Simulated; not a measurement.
# What other settings do to the phonons of AlN (model cell, started as CsCl type), part 2 of 2

Aim: a phonon run on AlN (model cell, started as CsCl type) at the usual settings, then tests of other inputs against it.

DFT LDA, scalar-relativistic, plane waves, PAW; PAW set soft_1.

So far, highest frequency on the path or at a solved wavevector (cm⁻¹): step 3 (phonons on a q mesh) 593.

The structure was built from a prototype and need not be the compound's stable phase.

### 5. Test: a typed displacement of 0.0005 Å

The change under test: a typed displacement of 0.0005 Å. A short step drowns in force noise and a long one picks up anharmonic terms. Against the base run the input also has finite displacements, to which this key belongs, in place of linear response, in a 2×2×2 supercell.

File input.yaml:

```yaml
crystal:
  lattice:
    - [2.569778269, 0.0, 0.0]
    - [0.0, 2.569778269, 0.0]
    - [0.0, 0.0, 2.569778269]
  atoms:
    - { symbol: Al, position: [0.0, 0.0, 0.0] }
    - { symbol: "N", position: [0.5, 0.5, 0.5] }
kpoints:
  mp_grid: { grid: [16, 16, 16] }
hamiltonian:
  xc: lda
  pseudopotentials: { kind: paw, paw: { folder: soft_1 }, xc_functional: pbe }
scf:
  occupations: { method: methfessel_paxton, width: 0.2 }
output:
  eigenvalues: true
phonons:
  method: fd
  supercell: [2, 2, 2]
  temperatures: { t_max: 1000, t_step: 50 }
  qpath:
    path:
      - [[0.0, 0.0, 0.0], [0.0, 0.5, 0.0], [0.5, 0.5, 0.0], [0.0, 0.0, 0.0], [0.5, 0.5, 0.5], [0.0, 0.5, 0.0]]
      - [[0.5, 0.5, 0.5], [0.5, 0.5, 0.0]]
    npoints: 10
  amplitude: 0.0005
```

On the command line:

```bash
> dft run input.yaml --threads 4 --pin off --max-ram 10240MiB --backend cpu --events-out ev --progress --plain --runs-dir out
```

Numbers of over 12 decimals in the logs are rounded to 6 here.

Output:

```text
[...]
Crystal: 16 atoms, lattice volume = 135.762 Å³
Basis set: ecut = 420 eV, 2601 PW (Γ)
Bands: 40, of which v1, the nominal top of the filled ones, is band 32 counted from 1 (31 counted from 0)
Symmetry: 384 space group operations
k-points: 35 of 512
[...]
SCF iter   1: F=—  HF=-7091.551685 eV  |F-HF|=—  |Δ(HF+E_count)|=         —  Δρ=1.44e-8  dr2=1.72e-13  ethr=1.00e-12  ⟨swp⟩=4.2  Hψ=4072  notcnv=0
[...]
SCF iter   2: F=-7091.551685 eV  HF=-7091.551685 eV  |F-HF|=3.64e-12  |Δ(HF+E_count)|=  1.82e-12  S|Δr|=    0.00e0  Δρ=5.71e-9  dr2=2.15e-14  ethr=1.00e-12  ⟨swp⟩=3.6  Hψ=3876  notcnv=0
SCF 1 converged in 2 iterations: F = -7091.551685 eV  dr2 = 2.15e-14
[...]
Crystal: 2 atoms, lattice volume = 16.970 Å³
Basis set: ecut = 420 eV, 341 PW (Γ), exchange–correlation on 36×36×36 points (8 copies of the dense FFT grid, shifted against one another)
Bands: 8, of which v1, the nominal top of the filled ones, is band 4 counted from 1 (3 counted from 0)
Symmetry: 48 space group operations
k-points: 165 of 4096
[...]
SCF iter   2: F=-886.443960 eV  HF=-886.443960 eV  |F-HF|=2.27e-13  |Δ(HF+E_count)|=   4.58e-9  S|Δr|=    0.00e0  Δρ=9.60e-8  dr2=5.20e-13  ethr=1.00e-12  ⟨swp⟩=4.5  Hψ=5501  notcnv=0
SCF 2 converged in 2 iterations: F = -886.443960 eV  dr2 = 5.20e-13
[...]
Symmetry: 6 space group operations
k-points: 65 of 512 (time reversal used)
[...]
SCF iter   7: F=-7091.551685 eV  HF=-7091.551685 eV  |F-HF|=0.00e0  |Δ(HF+E_count)|=    0.00e0  S|Δr|=    0.00e0  Δρ=2.07e-9  dr2=7.97e-15  ethr=1.00e-12  ⟨swp⟩=4.1  Hψ=8063  notcnv=0
SCF 3 converged in 7 iterations: F = -7091.551685 eV  dr2 = 7.97e-15
[...]
SCF iter   6: F=-7091.551686 eV  HF=-7091.551686 eV  |F-HF|=9.09e-13  |Δ(HF+E_count)|=  9.09e-13  S|Δr|=    0.00e0  Δρ=7.53e-9  dr2=8.79e-14  ethr=1.00e-12  ⟨swp⟩=4.7  Hψ=8955  notcnv=0
SCF 4 converged in 6 iterations: F = -7091.551686 eV  dr2 = 8.79e-14
[...]
SCF converged after 2 iterations
[...]
Free energy (F): -7091.551685 eV
[...]
Internal energy: -7091.550708 eV  (E = F + TS)
E sigma→0 (E₀):  -7091.551441 eV
Entropy (-TS):   -0.000977 eV (-0.061 meV/atom)
Fermi energy:    12.290006 eV
[...]
--- Band table (eV; the first three rows and the last of 35) ---
  k-point 0: bands = [... 28 lower, 11.7821, 11.7821, 11.7821, 11.7821, 12.8781, 12.8781, 12.8781, 13.7332, ... 4 higher]
  k-point 1: bands = [... 28 lower, 11.7343, 11.7343, 11.8185, 11.8185, 12.6074, 12.8288, 12.8288, 13.5758, ... 4 higher]
  k-point 2: bands = [... 28 lower, 11.8903, 11.9237, 11.9237, 12.0630, 12.0630, 12.6940, 12.6940, 13.1045, ... 4 higher]
  k-point 34: bands = [... 28 lower, 7.7706, 7.7706, 7.7706, 7.7706, 17.6128, 17.6128, 17.6128, 17.6128, ... 4 higher]
--- Phonons: 2 displaced members + reference (amplitude 0.0005 Å, Σ member SCF iterations 13) ---
  symmetry images taken by strict's conditions (phonons.symmetry_images: auto; settled by no image being taken that strict refuses)
  ASR residual: 3.439e-4 → 0.000e0 eV/Å²; symmetrization residual: 7.132e-6 eV/Å²
  largest component of a force at the reference: 1.7e-29 eV/Å
  ASR residual per site (eV/Å²): 3.44e-4 1.97e-4
  Γ frequencies (cm⁻¹): -269.76 -269.76 -269.76 0.00 0.00 0.00
[...]
```

Run time: 18 s. Hardware: 4 threads of Arm Neoverse V1, shared host; peak memory 0.61 GiB; 71 s of CPU time.

Numbers from this step:

| Item | Value |
| --- | --- |
| atoms in the supercell | 16 |
| sum-rule residual before enforcement | 3.44e-4 eV/Å² |
| highest frequency on the path or at a solved wavevector | 593.3 cm⁻¹ |

Patterns of degenerate modes are one choice out of their space. Modes at Γ, with each element's share of the kinetic energy (negative means imaginary):

| mode | frequency (cm⁻¹) | symmetry | Al % | N % |
| --- | --- | --- | --- | --- |
| 1 | -269.8 | T1u | 34 | 66 |
| 2 | -269.8 | T1u | 34 | 66 |
| 3 | -269.8 | T1u | 34 | 66 |
| 4 | 0.0 | acoustic | 66 | 34 |
| 5 | 0.0 | acoustic | 66 | 34 |
| 6 | 0.0 | acoustic | 66 | 34 |

With finite displacements and a typed displacement of 0.0005 Å in place of linear response, the modes at Γ move by less than 0.1 cm⁻¹.

### 6. Test: first element's mass doubled

The change under test: first element's mass doubled. Force constants stay, and frequencies scale with the masses. Against the base run the input also has a 2×2×2 q mesh.

Changes to input.yaml since step 5:

```diff
@@ -18,4 +18,4 @@
 phonons:
-  method: fd
-  supercell: [2, 2, 2]
+  method: dfpt
+  qmesh: [2, 2, 2]
   temperatures: { t_max: 1000, t_step: 50 }
@@ -26,2 +26,2 @@
     npoints: 10
-  amplitude: 0.0005
+  masses: [{ species: Al, mass: 53.963 }]
```

Output:

```text
[...]
Crystal: 2 atoms, lattice volume = 16.970 Å³
Basis set: ecut = 420 eV, 341 PW (Γ), exchange–correlation on 36×36×36 points (8 copies of the dense FFT grid, shifted against one another)
Bands: 8, of which v1, the nominal top of the filled ones, is band 4 counted from 1 (3 counted from 0)
Symmetry: 48 space group operations
k-points: 165 of 4096
[...]
SCF iter   1: F=—  HF=-887.349383 eV  |F-HF|=—  |Δ(HF+E_count)|=         —  Δρ=1.17e-1  dr2=3.03e0  ethr=3.10e-3  ⟨swp⟩=4.9  Hψ=8860  notcnv=0
[...]
SCF iter   8: F=-886.443960 eV  HF=-886.443960 eV  |F-HF|=3.52e-12  |Δ(HF+E_count)|=  8.56e-11  S|Δr|=    0.00e0  Δρ=1.79e-7  dr2=4.21e-12  ethr=1.00e-12  ⟨swp⟩=3.8  Hψ=5191  notcnv=0
[...]
SCF 1 converged in 8 iterations: F = -886.443960 eV  dr2 = 4.21e-12
[...]
SCF iter   3: F=-886.443960 eV  HF=-886.443960 eV  |F-HF|=4.55e-13  |Δ(HF+E_count)|=  2.27e-13  S|Δr|=    0.00e0  Δρ=7.03e-8  dr2=3.63e-13  ethr=1.00e-12  ⟨swp⟩=1.0  Hψ=3307  notcnv=0
SCF 2 converged in 3 iterations: F = -886.443960 eV  dr2 = 3.63e-13
[...]
SCF converged after 8 iterations
[...]
Free energy (F): -886.443960 eV
[...]
Internal energy: -886.443838 eV  (E = F + TS)
E sigma→0 (E₀):  -886.443930 eV
Entropy (-TS):   -0.000122 eV (-0.061 meV/atom)
Fermi energy:    12.290005 eV
[...]
--- Band table (eV; the first three rows and the last of 165) ---
[...]
ASR residual: 1.478e-4 → 0.000e0 eV/Å²; symmetrization residual: 1.097e-6 eV/Å²
  ASR residual per site (eV/Å²): 1.01e-5 1.48e-4
  Γ frequencies (cm⁻¹): -245.63 -245.63 -245.63 0.00 0.00 0.00
--- Phonons (arbitrary-q DFPT): 4 irreducible q on the 2×2×2 mesh ---
[...]
interpolated dispersion: 62 rows × 6 modes
[...]
```

Elapsed: 17 s, on 4 threads; peak memory 0.51 GiB; 65 s of CPU time.

Numbers from this step:

```
sum-rule residual before enforcement                    : 1.48e-4 eV/Å²
highest frequency on the path or at a solved wavevector : 593.4 cm⁻¹
highest optical mode at the zone centre (no LO-TO term) : -245.6 cm⁻¹
lowest optical zone-centre mode                         : -245.6 cm⁻¹
```

Frequencies (cm⁻¹) solved at each irreducible wavevector; negative means imaginary. Frequencies by wavevector, by row:

| q in reciprocal lattice units | star | mode 1 | mode 2 | mode 3 | mode 4 | mode 5 | mode 6 |
| --- | --- | --- | --- | --- | --- | --- | --- |
| 0 0 0 | 1 | -245.6 | -245.6 | -245.6 | 0 | 0 | 0 |
| 0 0 -0.5 | 3 | -561.6 | -561.6 | -156.8 | -156.8 | 338.9 | 593.4 |
| 0 -0.5 -0.5 | 3 | -1120 | -165.4 | 239.4 | 239.4 | 486.4 | 486.4 |
| -0.5 -0.5 -0.5 | 1 | 246.1 | 246.1 | 246.1 | 260.9 | 260.9 | 260.9 |

With first element's mass doubled the modes at Γ move by up to 24.1 cm⁻¹.

### 7. Summary of results

```json
{
 "highest optical mode at the zone centre (no LO-TO term), base": "-270 cm⁻¹",
 "lowest optical zone-centre mode, base": "-270 cm⁻¹",
 "highest optical mode at the zone centre (no LO-TO term), a typed displacement of 0.0005 Å": "-270 cm⁻¹",
 "lowest optical zone-centre mode, a typed displacement of 0.0005 Å": "-270 cm⁻¹",
 "highest optical mode at the zone centre (no LO-TO term), first element's mass doubled": "-246 cm⁻¹",
 "lowest optical zone-centre mode, first element's mass doubled": "-246 cm⁻¹"
}
```

What this shows: Of the tests that ran, the largest move (24.1 cm⁻¹) comes with first element's mass doubled. With SCF threshold 0.001 eV the modes at Γ move by less than 0.1 cm⁻¹, so here the doubtful setting does no harm at these points. The program converged the ground state far past the typed threshold, as a response run does, so the frequencies hardly move; the sum-rule residuals can still show it. With finite displacements and a typed displacement of 0.0005 Å in place of linear response, the modes at Γ move by less than 0.1 cm⁻¹. With first element's mass doubled the modes at Γ move by up to 24.1 cm⁻¹. The base run itself has imaginary modes: it ran to its end, but the structure is not a minimum. With no gap, or one that is small against the smearing, the frequencies hang on the k mesh and the smearing, most of all near Kohn anomalies. A semilocal functional can close a gap that the real compound would have, so the metallic treatment may be an artefact of the level. The PAW files were made for PBE and serve the other functionals too. The starting cell was built on a prototype and not taken from a measurement, so the phase need not exist. These are harmonic frequencies at zero temperature: anharmonic shifts, linewidths and thermal expansion are left out.

[Logs are printed without paths, hosts, clocks, repeated set-up lines and the standing remarks that a program may print on its own settings, such as how far it seeks lower states.]

[Hosts, paths, dates, database ids (printed as entryN), source tags and the programs' standing remarks are cut or masked in the printed files.]
